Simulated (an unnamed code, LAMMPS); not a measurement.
# Liquid (Cs,Li)(Br,Cl) at 1000 K (118 atoms): cost and accuracy of settings, part 3 of 3

Aim: see how far forces, energy, pressure and gap of liquid (Cs,Li)(Br,Cl) at 1000 K (118 atoms) move when the settings change, and what each change costs. A setting counts as converged where the r.m.s. difference of forces stays under 1 % of the r.m.s. force.

unnamed code; Kohn-Sham DFT, PBE, PAW (set soft_2), plane waves.

The cell: 20 Cs, 39 Li, 41 Br and 18 Cl. The starting topology of bonds comes from the classical model. The ion parameters were fitted for water, not for melts. The Brillouin zone is sampled at Γ only, in a cell whose shortest periodic width is 16 Å. Spin–orbit coupling is left out.

So far. Step 7 (Support functions medium): Forces differ from the reference by 0.19 meV/Å r.m.s., 0.063 % of their size, well within a tolerance of 1 %; the energy by -0.33 meV/atom. It took 3.9 min and 17 cycles; the reference's time can't be set against it, since the two runs asked for unlike analyses. Step 8 (Another setting: basis.ecutwfc = "300 eV" and …): Forces differ from the reference by 0.51 meV/Å r.m.s., 0.17 % of their size, well within a tolerance of 1 %; the energy by +11 meV/atom.

### Step 10. The reference in detail

With the settings judged, the reference run is read for its physics.

Length of the force by element:

| element | coordination | atoms | mean length of the force (eV/Å) | spread | least | most |
| --- | --- | --- | --- | --- | --- | --- |
| Br | all | 41 | 0.517 | 0.263 | 0.120 | 1.34 |
| Cl | all | 18 | 0.428 | 0.178 | 0.103 | 0.690 |
| Cs | all | 20 | 0.576 | 0.259 | 0.170 | 1.46 |
| Li | all | 39 | 0.423 | 0.138 | 0.157 | 0.68 |

Löwdin charges by element (they lack the spilled electrons, 0.033 e an atom on average):

| element | coordination | atoms | mean charge (e) | spread | least | most |
| --- | --- | --- | --- | --- | --- | --- |
| Br | all | 41 | -0.631 | 0.0249 | -0.702 | -0.577 |
| Cl | all | 18 | -0.693 | 0.0196 | -0.729 | -0.661 |
| Cs | all | 20 | 0.805 | 0.0161 | 0.762 | 0.838 |
| Li | all | 39 | 0.671 | 0.0187 | 0.627 | 0.704 |

Density of states as counts of states in windows of 1 eV (from the Fermi level), total and the larger projections:

| from (eV) | to (eV) | total | Br p | Cs p | Cl p | Li s |
| --- | --- | --- | --- | --- | --- | --- |
| -14 | -13 | 0.7 | 0.0 | 0.0 | 0.0 | 0.0 |
| -13 | -10 | 0.0 | 0.0 | 0.0 | 0.0 | 0.0 |
| -10 | -9 | 38.9 | 0.6 | 37.7 | 0.2 | 0.1 |
| -9 | -8 | 81.1 | 1.3 | 78.6 | 0.5 | 0.1 |
| -8 | -5 | 0.0 | 0.0 | 0.0 | 0.0 | 0.0 |
| -5 | -4 | 49.3 | 27.9 | 0.2 | 17.0 | 3.2 |
| -4 | -3 | 160.1 | 93.4 | 1.3 | 58.2 | 3.4 |
| -3 | -2 | 139.2 | 108.3 | 1.2 | 26.4 | 0.8 |
| -2 | -1 | 5.4 | 3.8 | 0.0 | 1.5 | 0.0 |
| -1 | 1 | 0.0 | 0.0 | 0.0 | 0.0 | 0.0 |
| 1 | 2 | 2.0 | 0.0 | 0.0 | 0.0 | 0.7 |
| 2 | 3 | 23.8 | 1.1 | 0.1 | 0.3 | 6.7 |
| 3 | 4 | 84.5 | 2.0 | 0.2 | 0.7 | 15.7 |

Between -26 and -14 eV lie 157 more states.

The stored curve holds about 632 of the 710 electrons; the rest, give or take the few that broadening carries across the Fermi level, lie in deeper levels below its range.

The levels nearest the highest filled one (over half full), pooled over k-points and spins:

| level less the highest filled one (eV) | occupation |
| --- | --- |
| -0.414 | 2 |
| -0.410 | 2 |
| -0.391 | 2 |
| -0.350 | 2 |
| -0.309 | 2 |
| 0 | 2 |
| 3.30 | 0 |
| 4.04 | 0 |
| 4.09 | 0 |
| 4.14 | 0 |
| 4.21 | 0 |
| 4.22 | 0 |

Electrostatic potential energy in the bc plane at fractional x = 0.053, with atoms of Cs and Li and Br and Cl within 0.2 Å of it. With pseudopotentials it is smooth inside the atoms' cores, unlike the true potential.

Values in eV, 13 rows by 16 columns, each cell a mean:
```
 -9 -22 -14   4   6   6   6   6   6   2 -12  -8   4   6   7   6
  0 -10  -3   5   5   4   4   5   6   5   5   6   6   4   4   5
  6   5   5   6   6   4   4  -5  -5   3   4   6   6   4   2  -2
  6   5   5   7   7   6   6  -2  -3   2   2   5   5   5   6   6
  5  -2  -2   6   7   6   5   5   6   6   5   3  -9  -7   4   5
  5   3   3   6   7   7   6  -5   0   6   6   2 -15 -12   3   5
  3   5   6   6   6   7   5 -17  -9   7   7   5   3   3   5   5
  4   5   6   6   6   6   6   5   6   7   7   4   4   5   4   3
  4   6   6   6   6   5   2  -6   1   6   5  -9 -10   3   3   2
 -4  -5   6   6   6   5  -9 -21 -14   4   6   3   2   5   4   5
-14 -16   5   6   6   6   2  -6   0   5   6   6   6   5   2   4
  5   5   6   6   7   6  -4  -2   6   5   3   4   6   7   6   6
  3  -3   1   6   7   7   2   3   6   1 -17 -13   4   7   6   7
```
Columns run along b (16.3 Å; values clipped at the 3rd and 97th percentile), rows up along c (16.3 Å). Atoms in or near the plane, at fractional coordinates: Cs at (0.47, 0.26), Cs at (0.09, 0.95), Li at (0.75, 0.33), Br at (0.06, 0.21), Cl at (0.48, 0.51).

Valence density in the bc plane at fractional x = 0.053, with atoms of Cs and Li and Br and Cl within 0.2 Å of it. It is the smooth field of the valence electrons, not physical close to the nuclei.

Ten steps, logarithmic in the rise over the least value, from '0' (0.0 e/Å³) to '9' (3.3 e/Å³), each cell a mean:
```
35776775211233322111000001357777531011111101
36765775312344432110000000134554210000000001
24567653111223332211000000011221100000112222
32223211000011223222233211001111110001234554
42100000000000111224677642111122221101246776
31000000000000000135788753221122221101234554
10000011111000000124566542111111111100012222
00001122221110000011222211000111123332100000
00012542222110000000111000000012356665310000
11111221111000000012343210000012467776421000
33321100000000000246777642000001356765310012
44432100000000001257868752100000123332100123
33321100000000000246787642000000000001111122
22110000000000000012343211111100000112222211
10000000000000000001111001122211221234444321
00000000000000000123443211222225996234554321
12222100000000001357776531111114885223332211
46665421000000002577557642100001111111111113
67677631000000001467777531000000111110001124
67777531000000001234443210000000011000001124
35554320000000013455432100000000000001111112
11111100000000124677653100012222100112332211
00111110000000124677642101246665421123444210
13456542100111112344321002467777631123333210
```
Columns run along b (16.3 Å), rows up along c (16.3 Å). Atoms in or near the plane, at fractional coordinates: Cs at (0.47, 0.26), Cs at (0.09, 0.95), Li at (0.75, 0.33), Br at (0.06, 0.21), Cl at (0.48, 0.51).

Mean Löwdin charges: Br -0.63, Cl -0.69, Cs +0.80, Li +0.67 e (they miss 0.55 % of the electrons, so they add up to more than the cell's charge).

### Step 11. Distances and neighbours

Bonds and neighbours are counted at the geometry of the runs.

Density 2.6 g/cm³, 37.04 Å³ an atom.

g(r), total and by pair (bins of 0.2 Å):

| r (Å) | total | Br-Br | Br-Li | Br-Cs | Br-Cl | Li-Li | Li-Cs |
| --- | --- | --- | --- | --- | --- | --- | --- |
| 2.20 | 0.15 | 0.00 | 0.00 | 0.00 | 0.00 | 0.00 | 0.00 |
| 2.40 | 1.79 | 0.00 | 3.68 | 0.00 | 0.00 | 0.00 | 0.00 |
| 2.60 | 1.91 | 0.00 | 6.53 | 0.00 | 0.00 | 0.00 | 0.00 |
| 2.80 | 1.02 | 0.00 | 3.75 | 0.00 | 0.00 | 0.00 | 0.00 |
| 3.00 | 0.42 | 0.00 | 0.99 | 0.23 | 0.00 | 0.00 | 0.00 |
| 3.20 | 0.72 | 0.00 | 0.53 | 2.24 | 0.00 | 0.66 | 0.21 |
| 3.40 | 0.78 | 0.18 | 0.47 | 3.29 | 0.00 | 0.98 | 0.19 |
| 3.60 | 0.75 | 0.79 | 0.16 | 2.12 | 0.18 | 1.06 | 0.36 |
| 3.80 | 1.06 | 0.71 | 0.23 | 2.38 | 1.96 | 2.06 | 0.93 |
| 4.00 | 1.16 | 2.35 | 0.07 | 1.17 | 2.65 | 1.44 | 0.97 |
| 4.20 | 1.60 | 2.58 | 0.93 | 0.96 | 2.29 | 1.93 | 2.16 |
| 4.40 | 1.35 | 2.35 | 0.51 | 1.21 | 1.46 | 1.42 | 2.88 |
| 4.60 | 1.12 | 2.15 | 0.36 | 0.70 | 1.01 | 1.29 | 2.23 |
| 4.80 | 0.93 | 0.73 | 0.80 | 0.56 | 0.81 | 1.96 | 1.65 |
| 5.00 | 0.90 | 1.09 | 0.60 | 0.59 | 1.05 | 1.27 | 0.99 |
| 5.20 | 0.98 | 0.85 | 0.96 | 0.86 | 0.43 | 1.09 | 1.57 |
| 5.40 | 0.91 | 0.56 | 0.97 | 0.95 | 0.72 | 0.55 | 1.00 |
| 5.60 | 0.96 | 1.05 | 1.18 | 0.67 | 0.74 | 0.43 | 1.36 |
| 5.80 | 0.84 | 0.80 | 0.97 | 0.68 | 0.92 | 0.34 | 0.53 |
| 6.00 | 0.91 | 0.69 | 1.50 | 0.82 | 0.71 | 0.31 | 0.74 |
| 6.20 | 1.08 | 0.97 | 1.84 | 0.83 | 0.37 | 0.47 | 1.16 |
| 6.40 | 0.88 | 0.71 | 1.17 | 0.83 | 0.86 | 0.84 | 0.77 |
| 6.60 | 1.08 | 0.85 | 1.23 | 1.31 | 1.20 | 0.89 | 0.56 |
| 6.80 | 0.96 | 0.72 | 1.37 | 1.42 | 1.02 | 0.50 | 0.43 |
| 7.00 | 1.00 | 0.76 | 0.97 | 1.18 | 0.73 | 1.12 | 0.86 |
| 7.20 | 0.93 | 0.99 | 0.82 | 0.90 | 1.27 | 1.32 | 0.52 |
| 7.40 | 0.99 | 0.80 | 0.87 | 0.97 | 1.51 | 1.21 | 1.22 |
| 7.60 | 0.96 | 1.25 | 0.62 | 0.92 | 1.02 | 1.10 | 0.89 |

A closer look about Cs4, which bears the longest force: 13 atoms, nearest first, numbered in the order of the input, with positions taken from that point.

| atom | x | y | z | distance (Å) | Löwdin charge (e) | Fx | Fy | Fz (eV/Å) |
| --- | --- | --- | --- | --- | --- | --- | --- | --- |
| Cs4 | 0.00 | 0.00 | 0.00 | 0.00 | 0.81 | -1.39 | 0.40 | 0.18 |
| Br86 | 2.68 | -1.33 | -0.45 | 3.03 | -0.61 | 1.30 | -0.25 | -0.23 |
| Cl107 | -3.03 | 1.44 | 1.14 | 3.55 | -0.68 | 0.06 | -0.17 | 0.20 |
| Br67 | 0.38 | 0.97 | 3.54 | 3.69 | -0.63 | -0.18 | 0.43 | -0.24 |
| Li36 | -1.28 | 2.59 | 2.44 | 3.79 | 0.67 | -0.26 | 0.11 | 0.29 |
| Cl117 | 0.18 | -0.65 | -3.84 | 3.90 | -0.70 | 0.39 | -0.10 | 0.41 |
| Li49 | 2.12 | -1.78 | -2.84 | 3.96 | 0.68 | -0.12 | 0.11 | -0.45 |
| Br78 | -3.06 | -2.57 | 0.34 | 4.01 | -0.63 | -0.47 | 0.26 | -0.12 |
| Br75 | 0.28 | -4.09 | 0.93 | 4.20 | -0.64 | -0.06 | -0.18 | 0.28 |
| Li59 | 2.59 | -3.36 | 0.85 | 4.33 | 0.66 | -0.01 | -0.42 | -0.20 |
| Li41 | 3.95 | -0.59 | 1.96 | 4.45 | 0.64 | 0.13 | -0.42 | 0.09 |
| Li24 | -3.46 | -0.59 | 2.78 | 4.48 | 0.69 | -0.02 | -0.08 | -0.24 |
| Br92 | 3.86 | 1.74 | 1.79 | 4.60 | -0.61 | -0.17 | 0.71 | 0.36 |

### Step 12. Summary of results

```yaml
free_energy_per_atom: -2162.0805 eV/atom
pressure: -0.1411 GPa
r_m_s_force_component: 0.307 eV/Å
spacing_of_highest_filled_and_lowest_empty_level: 3.3 eV
wall_time_of_the_6_dft_runs: 35 min
```

In words: No finished run tests a higher cutoff or a denser k-mesh on its own, so convergence there is open. Of the numerical variants, support functions high (0.017 %), support functions medium (0.063 %) and basis.ecutwfc = "300 eV" and scf.algorithm = "direct_min" (0.17 %) stay within 1 % of the reference; cutoff 200 eV (3.4 %) lies over 1 %. The change to functional r2SCAN (500 eV) moves the forces by 22 meV/Å r.m.s. (7.1 %). At 118 atoms the fastest of the runs at a preset level, support functions medium, takes roughly 2.4 times the time of plane waves (whose run also made extra analyses, so the like-for-like ratio is larger), in 17 SCF cycles against 8. Differences between support functions and plane waves include what basis error the plane-wave run still has.

Between filled and empty levels lie 3.30 eV (at Γ alone); a semilocal functional tends to put such gaps too low. In a disordered cell it changes from sample to sample and from frame to frame.

Caveats: The force components of 0.31 eV/Å r.m.s. hold both thermal displacement and the mismatch between the potential that made the cell and DFT. The pressure of a single frame lacks the kinetic term.

Wall times in the study that this comes from, which may hold more runs than are used here (Cs20Li39Br41Cl18, 118 atoms), on shared hosts:

| program | run | level | k-mesh | cutoff | hardware | wall time |
| --- | --- | --- | --- | --- | --- | --- |
| unnamed code | SCF and DOS | PBE | 1×1×1 | 420 eV | 8 threads of Arm Neoverse N1 | 97 s |
| unnamed code | SCF and DOS (altered settings) | PBE | 1×1×1 | 200 eV | 8 threads of Arm Neoverse N1 | 38 s |
| unnamed code | SCF and DOS | r2SCAN | 1×1×1 | 500 eV | 8 threads of Arm Neoverse N1 | 2.9 min |
| unnamed code | SCF and DOS | PBE, high-accuracy support functions | 1×1×1 | 420 eV | 8 threads of Arm Neoverse N1 | 21 min |
| unnamed code | SCF and DOS | PBE, medium-accuracy support functions | 1×1×1 | 420 eV | 8 threads of Arm Neoverse N1 | 3.9 min |
| unnamed code | SCF and DOS (altered settings) | PBE | 1×1×1 | 300 eV | 8 threads of Arm Neoverse N1 | 5 min |

[Logs are printed without paths, hosts, clocks, repeated set-up lines and the standing remarks that a program may print on its own settings, such as how far it seeks lower states.]

[Hosts, paths, dates, database ids (printed as entryN), source tags and the programs' standing remarks are cut or masked in the printed files.]
